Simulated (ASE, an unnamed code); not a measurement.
## Neighbourhoods of single atoms in antifluorite-type Na2S, size series (2256 atoms)

The cell holds 2256 atoms: 752 S and 1504 Na. Cell: a = 13.080 Å, b = 13.080 Å, c = 307.380 Å, α = 90.0°, β = 90.0°, γ = 90.0°. It derives from Na2S (antifluorite-type), repeated 2×2×47. Antifluorite-type Na2S (a = 6.54 Å), 2 x 2 x 47 conventional cells; every coordinate displaced by a Gaussian of 0.03 Å.

Method: Kohn-Sham DFT, LDA, PAW (set soft_2), localised support functions (medium) (unnamed code; Γ point, fermi-dirac smearing of 0.025 eV), at the geometry as built.

The whole cell was solved; only parts of it are printed.

A closer look about Na650, picked at random: 44 atoms, nearest first, numbered in the order of the input, with positions taken from that point.

```tsv
atom	x	y	z	distance (Å)	bonds	Fx	Fy	Fz (eV/Å)
Na650	0.00	0.00	0.00	0.00	4	-0.110	-0.173	0.036
S658	1.60	1.55	-1.63	2.76	8	-0.012	0.152	-0.069
S652	-1.71	1.57	1.64	2.84	8	0.120	0.020	-0.032
S655	1.60	-1.71	1.64	2.86	8	-0.097	0.139	-0.040
S649	-1.71	-1.69	-1.65	2.92	8	0.187	0.125	0.051
Na657	-0.01	3.19	-0.01	3.19	4	-0.088	0.104	0.021
Na654	3.22	-0.05	0.00	3.22	4	0.048	-0.020	0.050
Na660	-0.10	-0.02	3.26	3.26	4	0.117	-0.078	0.029
Na648	0.02	-0.05	-3.29	3.29	4	-0.156	-0.036	0.073
Na93	-0.05	-3.31	-0.05	3.31	4	0.054	-0.023	0.153
Na1782	-3.34	-0.06	0.00	3.34	4	0.001	0.043	-0.025
Na659	3.21	3.23	-0.02	4.56	4	0.101	0.021	0.025
Na641	-0.07	3.20	-3.26	4.56	4	0.025	0.064	0.031
Na644	3.20	-0.05	-3.26	4.56	4	0.120	-0.008	0.027
Na653	-0.01	3.23	3.23	4.57	4	-0.062	-0.020	0.055
Na656	3.21	-0.02	3.26	4.57	4	0.072	-0.126	-0.028
Na1787	-3.26	3.22	0.01	4.58	4	-0.086	-0.005	-0.012
Na95	3.24	-3.28	-0.02	4.61	4	-0.045	-0.085	0.050
Na77	-0.06	-3.31	-3.21	4.61	4	0.057	-0.059	-0.090
Na1772	-3.29	-0.01	-3.24	4.62	4	-0.064	-0.092	-0.043
Na1223	-3.28	-3.26	-0.02	4.62	4	-0.112	-0.181	0.051
Na1784	-3.35	-0.09	3.26	4.67	4	0.012	0.063	0.027
Na89	-0.06	-3.30	3.31	4.67	4	0.084	-0.049	-0.085
S1780	4.86	1.60	1.61	5.37	8	-0.007	0.048	0.071
S1777	4.83	-1.69	-1.63	5.37	8	0.114	0.105	-0.046
S91	1.56	4.87	1.63	5.37	8	0.137	-0.057	0.016
S640	-1.67	1.58	-4.85	5.37	8	0.039	0.000	-0.222
S670	1.64	1.58	4.87	5.37	8	-0.204	0.049	0.219
S643	1.62	-1.69	-4.86	5.39	8	-0.159	0.018	-0.249
S85	-1.69	4.86	-1.61	5.40	8	0.073	-0.056	-0.145
S661	-1.65	-1.64	4.92	5.44	8	-0.106	-0.030	-0.056
S1786	-4.93	1.62	-1.65	5.45	8	-0.064	-0.098	0.060
S94	1.62	-4.97	-1.64	5.48	8	-0.092	0.055	-0.027
S88	-1.68	-4.97	1.64	5.49	8	0.028	0.091	-0.026
S1783	-4.99	-1.70	1.60	5.51	8	0.178	0.075	0.096
Na651	3.17	3.19	3.28	5.56	4	0.183	0.130	-0.043
Na639	3.21	3.20	-3.31	5.62	4	0.058	0.070	0.170
Na1779	-3.25	3.22	3.28	5.63	4	-0.119	-0.027	0.005
Na1215	-3.28	-3.28	3.24	5.66	4	-0.088	-0.109	0.029
Na75	3.24	-3.28	-3.31	5.67	4	-0.019	-0.076	0.137
Na1767	-3.34	3.23	-3.28	5.68	4	0.039	0.043	0.053
Na1203	-3.31	-3.34	-3.25	5.71	4	-0.060	0.046	-0.008
Na87	3.25	-3.33	3.32	5.72	4	-0.046	0.104	-0.152
Na1778	6.49	-0.06	0.03	6.49	4	-0.034	0.068	-0.058
```

The column of bonds counts only the pairs Na-S within 3.33 Å; other neighbours, such as metal atoms beside each other in a compound, aren't counted, and periodic images can show an atom twice.

The surroundings of Na816, picked at random, nearest first, numbered as they follow in the input and with coordinates relative to it.

```tsv
atom	x	y	z	distance (Å)	bonds	Fx	Fy	Fz (eV/Å)
Na816	0.00	0.00	0.00	0.00	4	-0.071	0.104	-0.149
S826	1.60	1.67	1.56	2.79	8	0.033	-0.054	0.104
S811	1.58	-1.59	-1.68	2.80	8	0.087	-0.161	-0.019
S817	-1.70	-1.59	1.57	2.81	8	0.169	-0.171	0.154
S808	-1.69	1.61	-1.71	2.89	8	0.053	0.206	0.057
Na818	-0.04	0.00	3.22	3.22	4	0.002	0.117	-0.007
Na245	-0.05	-3.22	0.00	3.22	4	0.030	-0.067	-0.173
Na812	3.25	-0.02	-0.07	3.25	4	0.005	0.098	-0.031
Na1940	-3.30	0.05	-0.02	3.30	4	-0.006	-0.041	-0.120
Na809	-0.04	3.33	-0.05	3.33	4	0.018	-0.129	-0.102
Na806	-0.06	0.04	-3.35	3.35	4	0.019	-0.100	0.116
Na822	3.24	-0.01	3.21	4.56	4	-0.017	0.067	-0.013
Na1950	-3.27	-0.01	3.19	4.57	4	-0.033	0.090	0.104
Na825	-0.05	3.31	3.18	4.59	4	0.076	-0.078	0.113
Na807	3.24	3.25	-0.04	4.59	4	-0.003	0.016	-0.116
Na261	-0.02	-3.30	3.22	4.60	4	-0.044	0.104	-0.017
Na1371	-3.27	-3.24	-0.01	4.61	4	-0.063	0.008	-0.116
Na243	3.28	-3.26	-0.03	4.62	4	-0.101	-0.003	-0.062
Na249	0.00	-3.27	-3.35	4.68	4	-0.064	0.018	0.061
Na1935	-3.31	3.31	-0.06	4.68	4	0.025	-0.079	-0.053
Na810	3.25	0.01	-3.38	4.69	4	-0.020	0.032	0.116
Na1938	-3.31	0.02	-3.32	4.69	4	-0.040	-0.005	0.014
Na813	-0.03	3.25	-3.38	4.69	4	-0.037	0.060	0.201
S823	1.58	-1.58	4.79	5.29	8	0.066	-0.239	0.183
S820	-1.65	1.68	4.83	5.37	8	-0.070	-0.101	0.061
S1945	4.88	-1.61	1.60	5.39	8	-0.009	-0.115	0.020
S253	-1.66	4.89	1.62	5.41	8	-0.053	0.198	-0.177
S262	1.58	-4.93	1.58	5.41	8	0.051	0.181	0.025
S814	1.59	1.63	-4.92	5.42	8	0.038	-0.016	-0.272
S1939	-4.91	-1.64	-1.62	5.43	8	-0.092	0.017	-0.176
S1936	4.89	1.64	-1.72	5.44	8	-0.064	-0.011	0.105
S1954	-4.93	1.64	1.61	5.44	8	-0.050	0.044	-0.105
S247	1.65	4.91	-1.71	5.46	8	-0.194	0.006	0.012
S244	-1.70	-4.90	-1.70	5.46	8	0.163	-0.011	0.048
S805	-1.66	-1.63	-4.99	5.51	8	-0.002	-0.048	0.040
Na827	3.29	3.26	3.22	5.64	4	-0.101	0.023	-0.022
Na251	3.27	-3.21	-3.30	5.64	4	-0.035	-0.048	-0.029
Na263	3.24	-3.30	3.24	5.65	4	-0.020	0.080	-0.042
Na1955	-3.34	3.26	3.18	5.65	4	0.122	0.002	0.106
Na815	3.21	3.27	-3.34	5.67	4	0.120	0.031	0.048
Na1391	-3.30	-3.26	3.26	5.67	4	-0.009	0.040	-0.101
Na1379	-3.32	-3.28	-3.31	5.73	4	0.073	0.053	0.037
Na1943	-3.30	3.37	-3.35	5.78	4	-0.026	-0.242	0.009
```

The column of bonds counts only the pairs Na-S within 3.33 Å; other neighbours, such as metal atoms beside each other in a compound, aren't counted, and periodic images can show an atom twice.

The surroundings of S1948, picked at random, nearest first, numbered as they follow in the input and with coordinates relative to it.

```tsv
atom	x	y	z	distance (Å)	bonds	Fx	Fy	Fz (eV/Å)
S1948	0.00	0.00	0.00	0.00	8	-0.027	0.051	0.075
Na1946	1.62	-1.60	-1.61	2.79	4	0.017	-0.080	0.010
Na827	-1.61	1.63	-1.62	2.81	4	-0.101	0.023	-0.022
Na1953	1.63	1.63	-1.61	2.81	4	-0.047	0.022	-0.054
Na1956	1.64	-1.58	1.67	2.82	4	-0.015	-0.033	-0.050
Na822	-1.66	-1.64	-1.63	2.84	4	-0.017	0.067	-0.013
Na819	-1.65	1.64	1.65	2.85	4	-0.006	0.024	-0.042
Na824	-1.60	-1.66	1.69	2.86	4	-0.114	0.101	-0.159
Na1949	1.62	1.73	1.63	2.87	4	-0.027	-0.116	0.034
S1954	3.25	0.01	-3.22	4.58	8	-0.050	0.044	-0.105
S1945	-0.02	-3.24	-3.24	4.58	8	-0.009	-0.115	0.020
S1957	-0.03	-3.26	3.26	4.61	8	0.094	-0.075	0.091
S838	-3.27	0.03	3.25	4.61	8	-0.059	-0.019	0.105
S1387	3.25	3.27	-0.02	4.61	8	-0.001	0.149	0.088
S1966	3.25	0.04	3.29	4.62	8	-0.013	-0.025	-0.001
S823	-3.32	-3.21	-0.04	4.62	8	0.066	-0.239	0.183
S1393	-0.05	3.28	3.27	4.63	8	0.087	0.086	0.053
S1951	3.31	-3.24	0.02	4.63	8	-0.222	-0.065	0.008
S826	-3.30	0.04	-3.28	4.65	8	0.033	-0.054	0.104
S1381	-0.05	3.28	-3.32	4.67	8	0.102	0.051	0.234
S259	-3.29	3.33	0.03	4.68	8	-0.020	-0.075	-0.077
Na1955	4.83	1.64	-1.65	5.36	4	0.122	0.002	0.106
Na1944	1.63	-1.58	-4.88	5.39	4	-0.012	-0.084	-0.016
Na1937	1.59	1.65	-4.88	5.39	4	0.023	-0.009	-0.081
Na807	-1.66	1.62	-4.88	5.40	4	-0.003	0.016	-0.116
Na1952	4.89	-1.63	1.66	5.41	4	0.049	0.098	-0.026
Na1382	1.62	4.90	-1.63	5.41	4	-0.048	-0.027	-0.021
Na1385	1.62	-4.88	1.69	5.41	4	-0.066	0.053	-0.102
Na834	-1.66	-1.59	4.91	5.42	4	0.011	-0.068	0.021
Na1947	4.88	1.66	1.66	5.42	4	0.003	-0.054	-0.113
Na1950	4.91	-1.64	-1.65	5.43	4	-0.033	0.090	0.104
Na1965	1.63	1.63	4.92	5.43	4	-0.120	0.003	0.006
Na812	-1.65	-1.65	-4.90	5.43	4	0.005	0.098	-0.031
Na263	-1.66	-4.92	-1.59	5.44	4	-0.020	0.080	-0.042
Na255	-1.72	-4.88	1.67	5.44	4	0.074	0.024	-0.086
Na258	-1.67	4.91	-1.64	5.44	4	0.028	-0.058	-0.006
Na1958	1.63	-1.63	4.93	5.44	4	-0.028	-0.057	-0.009
Na1389	1.60	-4.95	-1.61	5.44	4	0.029	0.121	0.021
Na821	-4.92	1.64	1.64	5.44	4	0.011	0.032	-0.034
Na260	-1.67	4.93	1.62	5.45	4	0.023	-0.051	0.074
Na818	-4.94	-1.63	-1.62	5.45	4	0.002	0.117	-0.007
Na839	-1.69	1.66	4.91	5.45	4	0.119	-0.047	0.007
Na828	-4.94	-1.61	1.67	5.46	4	0.085	0.078	-0.140
Na1392	1.65	4.96	1.65	5.48	4	-0.104	-0.102	-0.066
Na825	-4.95	1.68	-1.66	5.48	4	0.076	-0.078	0.113
```

The column of bonds counts only the pairs Na-S within 3.33 Å; other neighbours, such as metal atoms beside each other in a compound, aren't counted, and periodic images can show an atom twice.

Length of the force by element:

```tsv
element	coordination	atoms	mean length of the force (eV/Å)	spread	least	most
Na	all	1504	0.124	0.0538	0.0106	0.393
S	all	752	0.196	0.0884	0.0161	0.527
```

Only the Γ point is sampled, in a cell whose shortest periodic width is 13 Å.

Cost of the run (unnamed code, SCF, LDA, medium-accuracy support functions, Na2S, 2256 atoms, k-mesh 1×1×1, cutoff 420 eV): 53 s of wall time on 1 × NVIDIA GB200 with 32 threads of Arm Neoverse V2, shared host.

[Logs are printed without paths, hosts, clocks, repeated set-up lines and the standing remarks that a program may print on its own settings, such as how far it seeks lower states.]

[Hosts, paths, dates, database ids (printed as entryN), source tags and the programs' standing remarks are cut or masked in the printed files.]
